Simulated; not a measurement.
# LaBi (model cell, started as wurtzite): phonon inputs changed, part 2 of 2

Which inputs matter for the phonons of LaBi (model cell, started as wurtzite), and which break the run?

DFT r2SCAN, scalar-relativistic, plane waves, PAW.

So far. Step 2 (Modes at Γ): Before it was imposed, the acoustic sum rule was missed by 1.9e-4 eV/Å². Small misses are needed for a sound result but don't prove that mesh and cutoff are converged. The lowest optical mode is real, 49.2 cm⁻¹. Step 3 (Response at finite wavevector): Symmetry leaves 2 wavevectors to solve. The lowest mode among them, the acoustic zeros apart, lies at q = (0, -0.5, 0) and is real, 7.1 cm⁻¹.

The structure was built from a prototype and need not be the compound's stable phase.

## Step 5: Test: a typed displacement of 0.01 Å

The change under test: a typed displacement of 0.01 Å. A short step drowns in force noise and a long one picks up anharmonic terms. Against the base run the input also has finite displacements, to which this key belongs, in place of linear response, in the unit cell.

Contents of input.yaml:

```yaml
crystal:
  lattice:
    - [5.6390933667, 0.0, 0.0]
    - [-2.8195466834, 4.8835981099, 0.0]
    - [0.0, 0.0, 6.5936939035]
  atoms:
    - { symbol: La, position: [0.3333333333, 0.6666666667, -0.0624978928] }
    - { symbol: La, position: [0.6666666667, 0.3333333333, 0.4375021072] }
    - { symbol: Bi, position: [0.3333333333, 0.6666666667, 0.4374978928] }
    - { symbol: Bi, position: [0.6666666667, 0.3333333333, 0.9374978928] }
kpoints:
  mp_grid: { grid: [6, 6, 6] }
hamiltonian:
  xc: r2scan
scf:
  occupations: { method: gaussian, width: 0.01 }
output:
  eigenvalues: true
phonons:
  method: fd
  supercell: [1, 1, 1]
  amplitude: 0.01
```

Launch:

```sh
$ dft run input.yaml --threads 4 --pin off --max-ram 7168MiB --backend cpu --events-out ev --progress --plain --runs-dir out
```

Numbers of over 12 decimals in the logs are rounded to 6 here.

The program printed:

```text
Warning: the atoms were moved onto the symmetric positions of the space group found under crystal.symmetry.tolerance 1.0e-5 (fractional; no operation is sought that the atoms, as they stand in a round, miss by more than twice it, and no atom is moved by as much as it), and the run uses the moved positions. Before a round's move an operation carried an atom to 2.78e-5 Å from where it should land, the largest such dist [...]
Engine: dft, aarch64-unknown-linux-gnu
Pseudopotentials: kind: paw
Pseudopotential: La, paw, valence charge 11, recommended cutoff 500 eV (meta_gga), La.paw
Pseudopotential: Bi, paw, valence charge 15, recommended cutoff 500 eV (meta_gga), Bi.paw
Functional definition: r2SCAN
  parameter k0 = 0.174
  parameter k1 = 0.065
  parameter a1 = 4.9479
  exchange = r2scan_x(k0 = k0, k1 = k1, a1 = a1)
  correlation = r2scan_c
Crystal: 4 atoms, lattice volume = 181.584 Å³
Basis set: ecut = 500 eV, 4591 PW (Γ), exchange–correlation on 225×225×250 points (125 copies of the dense FFT grid, shifted against one another)
Bands: 32, of which v1, the nominal top of the filled ones, is band 26 counted from 1 (25 counted from 0)
Symmetry: 24 space group operations
k-points: 28 of 216
Non-local potential: La, projectors of the file, l = 0: 3, l = 1: 2, l = 2: 2, l = 3: 3
Non-local potential: Bi, projectors of the file, l = 0: 2, l = 1: 2, l = 2: 2, l = 3: 2
PAW form: soft (Blöchl's): semilocal exchange-correlation on the pseudo side does not see the compensation charge
PAW frozen core: La, regenerated for the run's functional (the file was generated under x = pbe(κ = 0.804, μ = 0.219515), c = pbe(β = 0.066725))
PAW frozen core: Bi, regenerated for the run's functional (the file was generated under x = pbe(κ = 0.804, μ = 0.219515), c = pbe(β = 0.066725))
PAW one-centre angular grid: La, 974 points (default); XC on 160 Gauss nodes
PAW one-centre angular grid: Bi, 590 points (default); XC on 160 Gauss nodes
Initial density: superposition of atomic densities (neutral atoms: chi_scale 0, normalization atom), corrected by the library's trained network
Initial wavefunctions: pseudopotential atomic-orbital guess
Functional: x = r2scan, c = r2scan; τ floored in thin density (d = 2e-4 eV/Å³)
SCF iter   1: F=—  HF=-37355.659015 eV  |F-HF|=—  |Δ(HF+E_count)|=         —  Δρ=7.23e-3  dr2=1.81e-1  dr2_τ=1.14e-2  ethr=1.77e-3  ⟨swp⟩=8.6  Hψ=4722  notcnv=0
preconditioner: auto → Resta (q_TF=auto, 2.215 Å⁻¹)  ε∞=4.7  [insulator: Δε(μ)=0.077 eV  Ē_g=5.745 eV  σ=0.010 eV  W_gap=1.00  n_scr=22 (ndim 8)  ℏωp=11.0 eV  f_vac=0.114  D(μ)=0.00/eV (n_scr^D=0)  ε∞_Penn≈4.7]
SCF iter   2: F=—  HF=-37355.690448 eV  |F-HF|=—  |Δ(HF+E_count)|=   3.14e-2  Δρ=2.90e-3  dr2=3.10e-2  dr2_τ=1.50e-3  ethr=3.49e-4  ⟨swp⟩=6.2  Hψ=2386  notcnv=0  defer=42
SCF iter   3: F=—  HF=-37355.685880 eV  |F-HF|=—  |Δ(HF+E_count)|=   4.57e-3  Δρ=7.10e-4  dr2=1.22e-3  dr2_τ=6.56e-5  ethr=5.96e-5  ⟨swp⟩=7.0  Hψ=2002  notcnv=0  defer=44
SCF iter   4: F=—  HF=-37355.686366 eV  |F-HF|=—  |Δ(HF+E_count)|=   4.86e-4  Δρ=2.32e-4  dr2=2.56e-4  dr2_τ=3.02e-6  ethr=2.34e-6  ⟨swp⟩=4.5  Hψ=2042  notcnv=0  defer=42
SCF iter   5: F=—  HF=-37355.686430 eV  |F-HF|=—  |Δ(HF+E_count)|=   6.41e-5  Δρ=5.59e-5  dr2=1.35e-5  dr2_τ=1.47e-7  ethr=4.93e-7  ⟨swp⟩=3.3  Hψ=1492  notcnv=0  defer=42
SCF iter   6: F=—  HF=-37355.686430 eV  |F-HF|=—  |Δ(HF+E_count)|=   1.56e-8  Δρ=2.11e-5  dr2=1.51e-6  dr2_τ=1.77e-8  ethr=2.60e-8  ⟨swp⟩=2.0  Hψ=1608  notcnv=0  defer=42
SCF iter   7: F=—  HF=-37355.686401 eV  |F-HF|=—  |Δ(HF+E_count)|=   2.89e-5  Δρ=7.20e-6  dr2=1.48e-7  dr2_τ=2.83e-9  ethr=2.90e-9  ⟨swp⟩=2.0  Hψ=1537  notcnv=0  defer=42
SCF iter   8: F=—  HF=-37355.686401 eV  |F-HF|=—  |Δ(HF+E_count)|=   6.62e-8  Δρ=2.92e-6  dr2=2.74e-8  dr2_τ=2.40e-10  ethr=2.85e-10  ⟨swp⟩=2.1  Hψ=1512  notcnv=0  defer=42
SCF iter   9: F=-37355.686401 eV  HF=-37355.686401 eV  |F-HF|=2.91e-10  |Δ(HF+E_count)|=   5.32e-9  Δρ=4.50e-7  dr2=8.04e-10  dr2_τ=1.51e-11  ethr=1.92e-12  ⟨swp⟩=16.8  Hψ=6432  notcnv=0
SCF 1 converged in 9 iterations: F = -37355.686401 eV  dr2 = 8.04e-10
[...]
SCF 2 converged in 2 iterations: F = -37355.686401 eV  dr2 = 1.67e-10
Symmetry: 2 space group operations
k-points: 68 of 216 (time reversal used)
[...]
eigensolver tolerance schedule calibrated: the retry pair's looser diagonalisation under-reported the residual by θ = 0.53 (0.12/decade); ethr = c·dr2/N_el runs at the constant in force after the calibration composes with the one it found (an armed cap, an earlier calibration), c = 7.5e-2
[...]
SCF 3 converged in 7 iterations: F = -37355.686200 eV  dr2 = 4.20e-11
[...]
SCF 4 converged in 4 iterations: F = -37355.686201 eV  dr2 = 9.02e-11
[...]
eigensolver tolerance schedule calibrated: the retry pair's looser diagonalisation under-reported the residual by θ = 0.42 (0.10/decade); ethr = c·dr2/N_el runs at the constant in force after the calibration composes with the one it found (an armed cap, an earlier calibration), c = 9.8e-2
[...]
SCF 5 converged in 8 iterations: F = -37355.686176 eV  dr2 = 1.86e-11
[...]
```

It took 76 s on 4 threads of Arm Neoverse V2, shared host; peak memory 1.5 GiB.

The run was cut off at the time limit after its SCF cycle had converged; no result of it is taken.

The program's message: “Warning: the atoms were moved onto the symmetric positions of the space group found under crystal.symmetry.tolerance 1.0e-5 (fractional; no operation is sought that the atoms, as they stand in a round …”

## Step 6: Test: Fermi-Dirac smearing 0.025 eV

The change under test: Fermi-Dirac smearing 0.025 eV. Smearing changes how the states near the Fermi level or the gap screen a displacement.

input.yaml, the sections that differ from step 5:

```yaml
scf:
  occupations: { method: fermi_dirac, width: 0.025 }
phonons:
  method: dfpt
  qmesh: [2, 2, 1]
  temperatures: { t_max: 1000, t_step: 50 }
  qpath:
    path:
      - [[0.0, 0.0, 0.0], [0.5, 0.0, 0.0], [0.33333333, 0.33333333, 0.0], [0.0, 0.0, 0.0], [0.0, 0.0, 0.5], [0.5, 0.0, 0.5], [0.33333333, 0.33333333, 0.5], [0.0, 0.0, 0.5]]
      - [[0.5, 0.0, 0.5], [0.5, 0.0, 0.0]]
      - [[0.33333333, 0.33333333, 0.5], [0.33333333, 0.33333333, 0.0]]
    npoints: 10
# crystal, kpoints, hamiltonian, output: as in step 5
```

The program printed:

```text
Warning: the atoms were moved onto the symmetric positions of the space group found under crystal.symmetry.tolerance 1.0e-5 (fractional; no operation is sought that the atoms, as they stand in a round, miss by more than twice it, and no atom is moved by as much as it), and the run uses the moved positions. Before a round's move an operation carried an atom to 2.78e-5 Å from where it should land, the largest such dist [...]
Engine: dft, aarch64-unknown-linux-gnu
Pseudopotentials: kind: paw
Pseudopotential: La, paw, valence charge 11, recommended cutoff 500 eV (meta_gga), La.paw
Pseudopotential: Bi, paw, valence charge 15, recommended cutoff 500 eV (meta_gga), Bi.paw
Functional definition: r2SCAN
  parameter k0 = 0.174
  parameter k1 = 0.065
  parameter a1 = 4.9479
  exchange = r2scan_x(k0 = k0, k1 = k1, a1 = a1)
  correlation = r2scan_c
Crystal: 4 atoms, lattice volume = 181.584 Å³
Basis set: ecut = 500 eV, 4591 PW (Γ), exchange–correlation on 225×225×320 points (125 copies of the dense FFT grid, shifted against one another)
Bands: 32, of which v1, the nominal top of the filled ones, is band 26 counted from 1 (25 counted from 0)
Symmetry: 24 space group operations
k-points: 68 of 216 (irreducible under 2 space group operations, time reversal used)
Non-local potential: La, projectors of the file, l = 0: 3, l = 1: 2, l = 2: 2, l = 3: 3
Non-local potential: Bi, projectors of the file, l = 0: 2, l = 1: 2, l = 2: 2, l = 3: 2
PAW form: soft (Blöchl's): semilocal exchange-correlation on the pseudo side does not see the compensation charge
PAW frozen core: La, regenerated for the run's functional (the file was generated under x = pbe(κ = 0.804, μ = 0.219515), c = pbe(β = 0.066725))
PAW frozen core: Bi, regenerated for the run's functional (the file was generated under x = pbe(κ = 0.804, μ = 0.219515), c = pbe(β = 0.066725))
PAW one-centre angular grid: La, 974 points (default); XC on 160 Gauss nodes
PAW one-centre angular grid: Bi, 590 points (default); XC on 160 Gauss nodes
Initial density: superposition of atomic densities (neutral atoms: chi_scale 0, normalization atom), corrected by the library's trained network
Initial wavefunctions: pseudopotential atomic-orbital guess
Functional: x = r2scan, c = r2scan; τ floored in thin density (d = 2e-4 eV/Å³)
SCF iter   1: F=—  HF=-37355.659314 eV  |F-HF|=—  |Δ(HF+E_count)|=         —  Δρ=7.24e-3  dr2=1.81e-1  dr2_τ=1.14e-2  ethr=1.77e-3  ⟨swp⟩=8.7  Hψ=11679  notcnv=0
preconditioner: auto → Resta (q_TF=auto, 2.215 Å⁻¹)  ε∞=4.7  [insulator: Δε(μ)=0.077 eV  Ē_g=5.745 eV  σ=0.025 eV  W_gap=0.63  n_scr=22 (ndim 8)  ℏωp=11.0 eV  f_vac=0.114  D(μ)=0.15/eV (n_scr^D=0)  ε∞_Penn≈4.7]
SCF iter   2: F=—  HF=-37355.690501 eV  |F-HF|=—  |Δ(HF+E_count)|=   3.12e-2  Δρ=2.90e-3  dr2=3.12e-2  dr2_τ=1.52e-3  ethr=3.47e-4  ⟨swp⟩=6.8  Hψ=5867  notcnv=0  defer=100
SCF iter   3: F=—  HF=-37355.685923 eV  |F-HF|=—  |Δ(HF+E_count)|=   4.58e-3  Δρ=7.10e-4  dr2=1.22e-3  dr2_τ=6.71e-5  ethr=6.00e-5  ⟨swp⟩=7.3  Hψ=4952  notcnv=0  defer=101
SCF iter   4: F=—  HF=-37355.686394 eV  |F-HF|=—  |Δ(HF+E_count)|=   4.72e-4  Δρ=2.32e-4  dr2=2.57e-4  dr2_τ=3.02e-6  ethr=2.35e-6  ⟨swp⟩=3.1  Hψ=4768  notcnv=0  defer=98
SCF iter   5: F=—  HF=-37355.686452 eV  |F-HF|=—  |Δ(HF+E_count)|=   5.72e-5  Δρ=5.60e-5  dr2=1.31e-5  dr2_τ=1.51e-7  ethr=4.94e-7  ⟨swp⟩=2.0  Hψ=3100  notcnv=0  defer=98
SCF iter   6: F=—  HF=-37355.686475 eV  |F-HF|=—  |Δ(HF+E_count)|=   2.37e-5  Δρ=1.88e-5  dr2=1.28e-6  dr2_τ=1.59e-8  ethr=2.52e-8  ⟨swp⟩=2.0  Hψ=3892  notcnv=0  defer=98
SCF iter   7: F=—  HF=-37355.686438 eV  |F-HF|=—  |Δ(HF+E_count)|=   3.72e-5  Δρ=7.00e-6  dr2=1.34e-7  dr2_τ=2.73e-9  ethr=2.45e-9  ⟨swp⟩=2.1  Hψ=3730  notcnv=0  defer=98
SCF iter   8: F=—  HF=-37355.686438 eV  |F-HF|=—  |Δ(HF+E_count)|=   4.63e-8  Δρ=2.92e-6  dr2=2.95e-8  dr2_τ=2.16e-10  ethr=2.57e-10  ⟨swp⟩=2.0  Hψ=3697  notcnv=0  defer=98
SCF iter   9: F=—  HF=-37355.686438 eV  |F-HF|=—  |Δ(HF+E_count)|=   3.97e-9  Δρ=4.14e-7  dr2=5.67e-10  dr2_τ=9.95e-12  ethr=5.68e-11  ⟨swp⟩=2.2  Hψ=3848  notcnv=0  defer=98
SCF iter  10: F=—  HF=-37355.686438 eV  |F-HF|=—  |Δ(HF+E_count)|=  2.62e-10  Δρ=1.01e-7  dr2=3.35e-11  dr2_τ=3.79e-13  ethr=1.09e-12  ⟨swp⟩=2.1  Hψ=3721  notcnv=0  defer=98
SCF iter  11: F=-37355.686438 eV  HF=-37355.686438 eV  |F-HF|=7.28e-12  |Δ(HF+E_count)|=  7.28e-12  Δρ=2.25e-8  dr2=9.43e-13  dr2_τ=6.42e-14  ethr=1.00e-12  ⟨swp⟩=20.7  Hψ=17262  notcnv=0
SCF 1 converged in 11 iterations: F = -37355.686438 eV  dr2 = 9.43e-13
[...]
DFPT response loops at Γ: preconditioner auto → Kerker (q_TF=auto, 2.215 Å⁻¹) (partly filled bands, converged f_vac=0.106); β = 1.00, the filter's whole step (`scf.mixing.beta` (0.50) is not read by the response loops under this deck's `scf.mixing.preconditioner`; to damp them name `kerker` or `kerker_dos`, under which they read `scf.mixing.beta`, and type it under 1.00, their step now; both keys bind the ground state too); Broyden in place of MSR1
```

Elapsed: 3.5 min, on 4 threads; peak memory 5.3 GiB.

The run was cut off at the time limit after its SCF cycle had converged; no result of it is taken.

The program's message: “Warning: the atoms were moved onto the symmetric positions of the space group found under crystal.symmetry.tolerance 1.0e-5 (fractional; no operation is sought that the atoms, as they stand in a round …”

## Step 7: What came out

| Quantity | Value |
| --- | --- |
| highest optical mode at the zone centre (no LO-TO term), base | 119 cm⁻¹ |
| lowest optical zone-centre mode, base | 49.2 cm⁻¹ |

What this shows: With SCF threshold 1e-05 eV the run was stopped at its time limit after 212 s, which says nothing on the setting. With a typed displacement of 0.01 Å the run was stopped at its time limit after 76 s, which says nothing on the setting. With Fermi-Dirac smearing 0.025 eV the run was stopped at its time limit after 212 s, which says nothing on the setting. The q mesh is too sparse to interpolate, so only the solved wavevectors are given. The relaxed cell left the space group of the starting entry, even within 0.1 Å, so it may not be the phase that the entry, or a measurement on it, describes. Where the field response was not run the interpolation lacks the dipole term, so the LO-TO splitting is missing from branches, density of states and sums. Spin-orbit coupling is left out, which can matter for the heavy elements here. A phonon run warned that its eigensolver left some bands unconverged in a pass. The starting cell was built on a prototype and not taken from a measurement, so the phase need not exist. These are harmonic frequencies at zero temperature: anharmonic shifts, linewidths and thermal expansion are left out.

[Logs are printed without paths, hosts, clocks, repeated set-up lines and the standing remarks that a program may print on its own settings, such as how far it seeks lower states.]

[Hosts, paths, dates, database ids (printed as entryN), source tags and the programs' standing remarks are cut or masked in the printed files.]
